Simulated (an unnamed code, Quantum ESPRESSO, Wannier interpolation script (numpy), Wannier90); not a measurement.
**1T WSeTe monolayer: intrinsic spin Hall effect**

Aim: the intrinsic spin Hall conductivity of 1T WSeTe monolayer and its change with filling.

Main program and level: unnamed code; PBE, plane waves, spinors with spin–orbit coupling; Wannier interpolation.

### 1. The starting structure

The cell holds 3 atoms: 1 W, 1 Se and 1 Te. Cell: a = 3.993 Å, b = 3.993 Å, c = 16.350 Å, α = 90.0°, β = 90.0°, γ = 120.0°. own sheet built from covalent radii, 13 A of vacuum; start for a relaxation. Vacuum lies along c.

 

### 2. Coarse relaxation

The built sheet is only a guess, so atoms and in-plane cell are relaxed first, cheaply: no spin–orbit coupling and a coarse mesh. The height of the cell is held.

Contents of input.yaml:

```yaml
crystal:
  lattice:
    - [3.99252, 0.0, 0.0]
    - [-1.99626, 3.457624, 0.0]
    - [0.0, 0.0, 16.35]
  atoms:
    - { symbol: W, position: [0.0, 0.0, 0.50612414] }
    - { symbol: Se, position: [0.33333333, 0.66666667, 0.59936531] }
    - { symbol: Te, position: [0.66666667, 0.33333333, 0.39451055] }
kpoints:
  mp_grid: { grid: [5, 5, 1] }
scf:
  occupations: { method: fermi_dirac, width: 0.05 }
  max_iter: 100
  lower_state_search: "off"
hamiltonian:
  xc: pbe
  pseudopotentials: { kind: paw, paw: { folder: soft_1 } }
relax:
  adjacent_minimum: "off"
  f_tol: 0.05
  max_steps: 40
  cell: { fix: [c, alpha, beta] }
```

Command:

```bash
dft run input.yaml --threads 4 --pin off --max-ram 10240MiB --backend cpu --events-out ev --progress --plain --runs-dir out
```

Numbers of over 12 decimals in the logs are rounded to 6 here.

The program printed:

```text
Engine: dft, x86_64-unknown-linux-gnu
Pseudopotentials: kind: paw
Pseudopotential: W, paw, valence charge 14, recommended cutoff 420 eV (normal), soft_1/W.paw
Pseudopotential: Se, paw, valence charge 16, recommended cutoff 420 eV (normal), soft_1/Se.paw
Pseudopotential: Te, paw, valence charge 16, recommended cutoff 420 eV (normal), soft_1/Te.paw
Functional definition: PBE
[...]
F+E_penalty+E_count = -22835.34498830 eV   max|allowed force component| = 1.886e-2 eV/Å   (the final SCF, on the basis selected at the relaxed cell)
  cell:  # Å, volume = 163.9907 Å³
    - [3.403184, -4.361963467258202e-17, 0]
    - [-1.701592, 2.947244, 0]
    - [0, 0, 16.35]
  atoms:
    - { symbol: W, position: [2.5337320058082954e-19, 0, 0.506960] }
    - { symbol: Se, position: [0.333333, 0.666667, 0.605947] }
    - { symbol: Te, position: [0.666667, 0.333333, 0.387093] }
[key lines of the parts left out:]
SCF converged after 8 iterations
Free energy (F): -22835.344988 eV
Fermi energy:    2.913965 eV
P = ⅓ Tr σ = -0.0466 GPa (-0.466 kbar)
```

Run time: 8.6 s. Hardware: 4 threads of Intel Xeon Platinum 8375C at 2.90GHz (Ice Lake), shared host; peak memory 0.6 GiB; 24 s of CPU time.

Relaxation path:

```csv
step,energy less that of the first step (eV),largest force component (eV/Å),pressure (GPa),volume (Å³)
1,0.0000,1.7431,-5.48,225.71
2,-0.6761,0.4991,-1.48,212.10
3,-1.0586,0.5578,-0.82,191.36
4,-1.3321,0.1615,-0.89,171.72
5,-1.3354,0.0613,1.00,157.23
6,-1.3622,0.0404,-0.05,164.98
7,-1.3629,0.0199,-0.04,163.99
8*,-1.3605,0.0189,-0.05,163.99
```

Relaxation steps marked * repeat the geometry before them on a plane-wave basis chosen anew for their cell, so energy and pressure can jump there.

Forces are held to the 6 operations that the run works with; a distortion that breaks them can't arise in this run.

```csv
cell as run,before,after,change
a (Å),3.993,3.403,-14.8 %
b (Å),3.993,3.403,-14.8 %
```

The atoms that moved most (Å, along periodic axes as changes of fractional coordinates times the final cell, across vacuum about the mean position):

| atom | dx | dy | dz | length |
| --- | --- | --- | --- | --- |
| Te3 | 0.000 | 0.000 | -0.121 | 0.121 |
| Se2 | 0.000 | 0.000 | 0.108 | 0.108 |
| W1 | 0.000 | 0.000 | 0.014 | 0.014 |

Final coordinates:

```
W Se Te
1.0
     3.40318    0.00000    0.00000
    -1.70159    2.94724    0.00000
     0.00000    0.00000   16.35000
W Se Te
1 1 1
Direct
  0.00000 0.00000 0.50696
  0.33333 0.66667 0.60595
  0.66667 0.33333 0.38709
```

### 3. Relaxation

A finer mesh and a tighter force limit carry the relaxation on; a new start also renews the basis for the changed cell.

input.yaml, the sections that differ from step 2:

```yaml
crystal:
  lattice:
    - [3.4031840358, 0.0, 0.0]
    - [-1.7015920179, 2.9472438287, 0.0]
    - [0.0, 0.0, 16.35]
  atoms:
    - { symbol: W, position: [0.0, 0.0, 0.5069600722] }
    - { symbol: Se, position: [0.3333333333, 0.6666666667, 0.6059472356] }
    - { symbol: Te, position: [0.6666666667, 0.3333333333, 0.3870926922] }
kpoints:
  mp_grid: { grid: [8, 8, 1] }
relax:
  adjacent_minimum: "off"
  f_tol: 0.01
  max_steps: 60
  cell: { fix: [c, alpha, beta] }
# scf, hamiltonian: as in step 2
```

The program printed:

```text
[...]
Crystal: 3 atoms, lattice volume = 163.991 Å³
Basis set: ecut = 420 eV, 3211 PW (Γ), exchange–correlation on 48×48×240 points (8 copies of the dense FFT grid, shifted against one another)
Bands: 28, of which v1, the nominal top of the filled ones, is band 23 counted from 1 (22 counted from 0)
Symmetry: 6 space group operations
[...]
k-points: 10 of 64 (time reversal used)
[...]
-0.000000       0.000000      -0.011395
  P = ⅓ Tr σ = -0.0090 GPa (-0.090 kbar)
--- Relaxed structure (3 steps of the walk, 3 accepted, 1 SCFs on fresh bases) ---
[...]
cell:  # Å, volume = 163.1739 Å³
    - [3.394698, 0.0, 0]
    - [-1.697349, 2.939894, 0]
    - [0, 0, 16.35]
  atoms:
    - { symbol: W, position: [-1.1555289792427203e-19, 0, 0.506635] }
    - { symbol: Se, position: [0.333333, 0.666667, 0.606614] }
    - { symbol: Te, position: [0.666667, 0.333333, 0.386751] }
[key lines of the parts left out:]
SCF converged after 5 iterations
Free energy (F): -22835.310196 eV
Fermi energy:    3.063158 eV
```

The job ended after 3.9 s (4 threads; peak memory 0.54 GiB).

Relaxation path:

```
step  energy less that of the first step (eV)  largest force component (eV/Å)  pressure (GPa)  volume (Å³)
   1                                   0.0000                          0.1650            0.03       163.99
   2                                  -0.0007                          0.1361           -0.04       162.85
   3                                  -0.0013                          0.0034           -0.01       163.17
  4*                                  -0.0012                          0.0034           -0.01       163.17
```

Relaxation steps marked * repeat the geometry before them on a plane-wave basis chosen anew for their cell, so energy and pressure can jump there.

The run keeps the 6 symmetry operations that it works with, so distortions that break them were not tested.

```
cell as run  before  after  change
      a (Å)   3.403  3.395  -0.2 %
      b (Å)   3.403  3.395  -0.2 %
```

The atoms that moved most (Å, along periodic axes as changes of fractional coordinates times the final cell, across vacuum about the mean position):

```csv
atom,dx,dy,dz,length
Se2,0.000,0.000,0.011,0.011
Te3,0.000,0.000,-0.006,0.006
W1,0.000,0.000,-0.005,0.005
```

Final coordinates:

```
W Se Te
1.0
     3.39470    0.00000    0.00000
    -1.69735    2.93989    0.00000
     0.00000    0.00000   16.35000
W Se Te
1 1 1
Direct
  0.00000 0.00000 0.50664
  0.33333 0.66667 0.60661
  0.66667 0.33333 0.38675
```

The relaxations use PAW potentials, the runs below norm-conserving ones.

### 4. Self-consistent run

Without spin–orbit coupling the spin Hall conductivity of a non-magnetic crystal vanishes, so the run uses two-component states. It also sets the energy scale for the windows of the Wannier step. A path through the zone is solved too, as a test for the model.

Contents of input.yaml:

```yaml
crystal:
  lattice:
    - [3.3946976073, 0.0, 0.0]
    - [-1.6973488036, 2.9398943661, 0.0]
    - [0.0, 0.0, 16.35]
  atoms:
    - { symbol: W, position: [0.0, 0.0, 0.5066351125] }
    - { symbol: Se, position: [0.3333333333, 0.6666666667, 0.6066138538] }
    - { symbol: Te, position: [0.6666666667, 0.3333333333, 0.3867510337] }
kpoints:
  mp_grid: { grid: [7, 7, 1] }
  band_path:
    path:
      - [0.0, 0.0, 0.0]
      - [0.5, 0.0, 0.0]
      - [0.3333333333, 0.3333333333, 0.0]
      - [0.0, 0.0, 0.0]
    npoints: 15
scf:
  occupations: { method: fermi_dirac, width: 0.05 }
  n_extra_bands: 12
  max_iter: 120
  lower_state_search: "off"
hamiltonian:
  xc: pbe
  pseudopotentials: { kind: nc_fr }
magnetization:
  noncollinear: true
  spin_orbit: true
basis:
  ecutwfc: 940.0
output:
  write_bands: true
  eigenvalues: true
checkpoint:
  write: ck
```

The program printed:

```text
Warning: basis.ecutwfc = 940 eV is below the records' recommended 1170.089609 eV, and the density's cutoff is lower with it unless basis.ecutrho_ratio is high enough to keep the records' density cutoff: compare with a run at a higher cutoff
[...]
non-collinear run that drives no moment, with spin-orbit: no starting moment large enough to seed its density (crystal.atoms[].spin), no starting occupations that ask for one, no magnetisation constraint and no magnetic field, so the semilocal B_xc is pinned to zero
Crystal: 3 atoms, lattice volume = 163.174 Å³
Basis set: ecut = 940 eV, 10719 PW (Γ)
Bands: 58, of which v1, the nominal top of the filled ones, is band 46 counted from 1 (45 counted from 0)
Symmetry: 6 space group operations + 6 with time reversal
[...]
k-points: 8 of 49 (time reversal used)
Projection manifold: j_resolved (fully-relativistic pseudo-atomic orbitals)
[...]
SCF iter   1: F=—  HF=-8216.799369 eV  |F-HF|=—  |Δ(HF+E_count)|=         —  Δρ=1.92e-2  dr2=2.08e0  dr2_m=0.00e0 (ungated)  ethr=3.10e-3  |M|=0.00e0 ∫|m|=0.00e0 μB  |m|>n=0.0e0 m-floor=0.0e0 τ_xc=0.0e0  β_m=1.00  ⟨swp⟩=11.9  Hψ=2684  notcnv=0  defer=10
[...]
spin=Noncollinear: LDOS preconditioning applied to the charge; magnetization (m_x, m_y, m_z) channels mix plain (no charge-response kernel on spin).
SCF iter   2: F=—  HF=-8216.601918 eV  |F-HF|=—  |Δ(HF+E_count)|=   1.97e-1  Δρ=1.04e-2  dr2=1.35e0  dr2_m=0.00e0 (ungated)  ethr=3.10e-3  |M|=0.00e0 ∫|m|=0.00e0 μB  |m|>n=0.0e0 m-floor=0.0e0 τ_xc=0.0e0  β_m=0.84  ⟨swp⟩=4.1  Hψ=809  notcnv=0  defer=22
[...]
SCF iter   8: F=-8216.439516 eV  HF=-8216.439516 eV  |F-HF|=5.86e-10  |Δ(HF+E_count)|=   1.23e-7  Δρ=3.45e-6  dr2=9.82e-9  dr2_m=0.00e0 (ungated)  ethr=2.17e-10  |M|=0.00e0 ∫|m|=0.00e0 μB  |m|>n=0.0e0 m-floor=0.0e0 τ_xc=0.0e0  ⟨swp⟩=14.9  Hψ=2071  notcnv=0
SCF 1 converged in 8 iterations: F = -8216.439516 eV  dr2 = 9.82e-9
NSCF: frozen V_eff on 46 k-points
SCF converged after 8 iterations
Magnetization: |M| = 0.0000 μB,  M = (+0.0000, +0.0000, +0.0000) μB
Absolute magnetization: 0.0000 μB (∫|m|)
  site 0: m = (+0.0000, +0.0000, +0.0000) μB, |m| = 0.0000 μB  (R = 1.05 Å)
  site 1: m = (+0.0000, +0.0000, +0.0000) μB, |m| = 0.0000 μB  (R = 1.05 Å)
  site 2: m = (+0.0000, +0.0000, +0.0000) μB, |m| = 0.0000 μB  (R = 1.14 Å)
Free energy (F): -8216.439516 eV
[...]
Internal energy: -8216.434104 eV  (E = F + TS)
E sigma→0 (E₀):  -8216.436810 eV
Entropy (-TS):   -0.005412 eV (-1.804 meV/atom)
Fermi energy:    3.357028 eV
[...]
--- Band table (eV; the first three rows and the last of 8) ---
  k-point 0: bands = [... 42 lower, 2.7345, 2.7345, 2.7996, 2.7996, 3.9452, 3.9452, 4.5139, 4.5139, ... 8 higher]
  k-point 1: bands = [... 42 lower, 2.1739, 2.2870, 2.4091, 2.4123, 3.7933, 3.8657, 4.5398, 4.6170, ... 8 higher]
  k-point 2: bands = [... 42 lower, 1.6867, 1.7611, 2.1001, 2.1492, 3.7585, 3.8771, 4.5281, 4.5697, ... 8 higher]
  k-point 7: bands = [... 42 lower, -0.0512, -0.0214, 3.1807, 3.2333, 3.5294, 3.6543, 4.6048, 4.7360, ... 8 higher]
```

The job ended after 39 s (4 threads; peak memory 2.4 GiB; 2.5 min of CPU time).

Numbers from this step:

```yaml
fermi_energy: 3.357 eV
```

The run, held to time reversal, converged; its Fermi energy lies at 3.36 eV on this program's zero.

The cutoff lies under the one recommended for these potentials, to save time; total energies need not be converged at it.

### 5. Topological invariants

The run restarts from the converged density, follows the filled states over planes of the zone, and reads parities where the symmetry of the state allows it.

input.yaml, the sections that differ from step 4:

```yaml
kpoints:
  mp_grid: { grid: [7, 7, 1] }
checkpoint:
  read: ck
output:
  topological_invariants: true
# crystal, scf, hamiltonian, magnetization, basis: as in step 4
```

The program printed:

```text
[...]
Crystal: 3 atoms, lattice volume = 163.174 Å³
Basis set: ecut = 940 eV, 10719 PW (Γ)
Bands: 58, of which v1, the nominal top of the filled ones, is band 46 counted from 1 (45 counted from 0)
Symmetry: 6 space group operations + 6 with time reversal
[...]
k-points: 8 of 49 (time reversal used)
[...]
--- Topological invariants of the lowest 46 bands, as many as the electrons (of this functional, at the state reached) ---
  two sampled axes: the sheet's index is ν = 0
  bands 46 and 47 are separated throughout the plane, as estimated from the states at the SCF's k-points
  smallest direct gap kept (no minimum is searched for): 0.1772 eV, known to 5.8e-4 eV, at k = (0.2411, 0.5179, 0.0000) in reciprocal vectors
  plane       ν
  k3 = 0      0
[key lines of the parts left out:]
Converged-ψ floor refinement (derivative, response, wavefunction or occupation consumer): ⟨swp⟩=8.1  Hψ=3496  notcnv=0
SCF converged after 3 iterations
Magnetization: |M| = 0.0000 μB,  M = (+0.0000, +0.0000, +0.0000) μB
Free energy (F): -8216.439516 eV
Fermi energy:    3.356998 eV
```

Elapsed: 40 s, on 4 threads; peak memory 2.9 GiB.

Planes of the zone:

```csv
normal,place,result
b3,centre,ν = 0
```

The Z₂ index is 0: no edge states are protected by time reversal. But these bands overlap the next ones in energy by 0.08 eV, so the system conducts: the index belongs to the lowest 46 bands, and no quantised response follows.

### 6. Wannier functions

The dense sums are done on a tight-binding model made from this coarse mesh. The frozen window covers the Fermi energy, where the model has to be best; the outer window reaches high to give the trial orbitals states to project on.

Trial orbitals: W 6s, W 5d, Se 4s, Se 4p, Te 5s and Te 5p (28 spinor functions). The windows are counted from the Fermi energy of the run before: outer to 10.1 eV above it, frozen to 3.0 eV.

Edit input.yaml of step 5 so:

```diff
@@ -26,3 +26,14 @@
   read: ck
+  post_process_only: true
 output:
-  topological_invariants: true
+  wannier:
+    kmesh: [5, 5, 1]
+    projections:
+      - { species: W, l: s, shell: 6 }
+      - { species: W, l: d, shell: 5 }
+      - { species: Se, l: s, shell: 4 }
+      - { species: Se, l: p, shell: 4 }
+      - { species: Te, l: s, shell: 5 }
+      - { species: Te, l: p, shell: 5 }
+    seedname: w
+    disentanglement: { window: [-11.63, 13.48], frozen_window: [-11.63, 6.36] }
```

The program printed:

```text
[...]
Crystal: 3 atoms, lattice volume = 163.174 Å³
Basis set: ecut = 940 eV, 10719 PW (Γ)
Bands: 58, of which v1, the nominal top of the filled ones, is band 46 counted from 1 (45 counted from 0)
Symmetry: 6 space group operations + 6 with time reversal
[...]
k-points: 8 of 49 (time reversal used)
Projection manifold: j_resolved (fully-relativistic pseudo-atomic orbitals)
[...]
SCF 1: post-processed at a frozen density
[...]
WARN: eigensolver did not converge (k=0): 2 band(s) unlocked after 20 sweeps at ethr=3.63e-12 eV (storage-precision floor; scheduled 1.00e-12 eV) (lowest unlocked band 56, counted from 0; max residual 3.69e-5 eV among the unlocked bands, 3.69e-5 eV over every band; other slots of this pass that fall short are told together in one closing line; warning suppressed until the next SCF loop or pass starts)
WARN: eigensolver did not converge in 7 slots of this pass, the one above among them; of largest residual over every band (k=4): 4 band(s) unlocked (lowest unlocked band 54, counted from 0; max residual 5.93e-4 eV among the unlocked bands, 5.93e-4 eV over every band); of lowest unlocked band (k=4): band 54
the Wannier pass solved 7 of the 25 points of its mesh, and has the states at the others by symmetry: states obtained by the crystal's operations at points that were solved too leave a residual of 6.25e-13 eV (read by the count's bands and the next), within 6.67e-6 eV
[...]
post-processed at a frozen density (a non-self-consistent diagonalisation pass)
Frozen density: held to its close (this run's Kohn–Sham map moves it by 0.998 times the closing residual that it is held to, a close tighter than 2.5e-8 e/Å³ being held as that figure; up to 4 times is held)
Magnetization: |M| = 0.0000 μB,  M = (+0.0000, +0.0000, +0.0000) μB
Absolute magnetization: 0.0000 μB (∫|m|)
  site 0: m = (+0.0000, +0.0000, +0.0000) μB, |m| = 0.0000 μB  (R = 1.05 Å)
  site 1: m = (+0.0000, +0.0000, +0.0000) μB, |m| = 0.0000 μB  (R = 1.05 Å)
  site 2: m = (+0.0000, +0.0000, +0.0000) μB, |m| = 0.0000 μB  (R = 1.14 Å)
Free energy (F): -8216.439516 eV
[...]
Internal energy: -8216.434104 eV  (E = F + TS)
E sigma→0 (E₀):  -8216.436810 eV
Entropy (-TS):   -0.005412 eV (-1.804 meV/atom)
Fermi energy:    3.357028 eV
[...]
--- Band table (eV; the first three rows and the last of 8) ---
  k-point 0: bands = [... 42 lower, 2.7345, 2.7345, 2.7996, 2.7996, 3.9452, 3.9452, 4.5139, 4.5139, ... 8 higher]
  k-point 1: bands = [... 42 lower, 2.1739, 2.2870, 2.4091, 2.4123, 3.7933, 3.8657, 4.5398, 4.6170, ... 8 higher]
  k-point 2: bands = [... 42 lower, 1.6867, 1.7611, 2.1001, 2.1492, 3.7585, 3.8771, 4.5281, 4.5697, ... 8 higher]
  k-point 7: bands = [... 42 lower, -0.0512, -0.0214, 3.1807, 3.2333, 3.5294, 3.6543, 4.6048, 4.7360, ... 8 higher]
```

The job ended after 34 s (4 threads; peak memory 1.9 GiB; 2.2 min of CPU time).

The run warns that some states missed the solver's threshold; the test on the path below shows whether that reached the model.

The run wrote the overlaps, projections and energies for the next step.

(Continued in part 2 of 2.)

[Logs and program files are shortened in this print: banners, set-up blocks, solver, clock and traceback lines can be left out without a mark of their own.]

[Logs are printed without paths, hosts, clocks, repeated set-up lines and the standing remarks that a program may print on its own settings, such as how far it seeks lower states.]

[Hosts, paths, dates, database ids (printed as entryN), source tags and the programs' standing remarks are cut or masked in the printed files.]

[Where a cell is said to come from a database of computed structures, the database is the Materials Project.]

[Lattice constants of own cells that a recipe calls measured were typed without a cited source.]

[This study's Quantum ESPRESSO runs used version 7.5.]
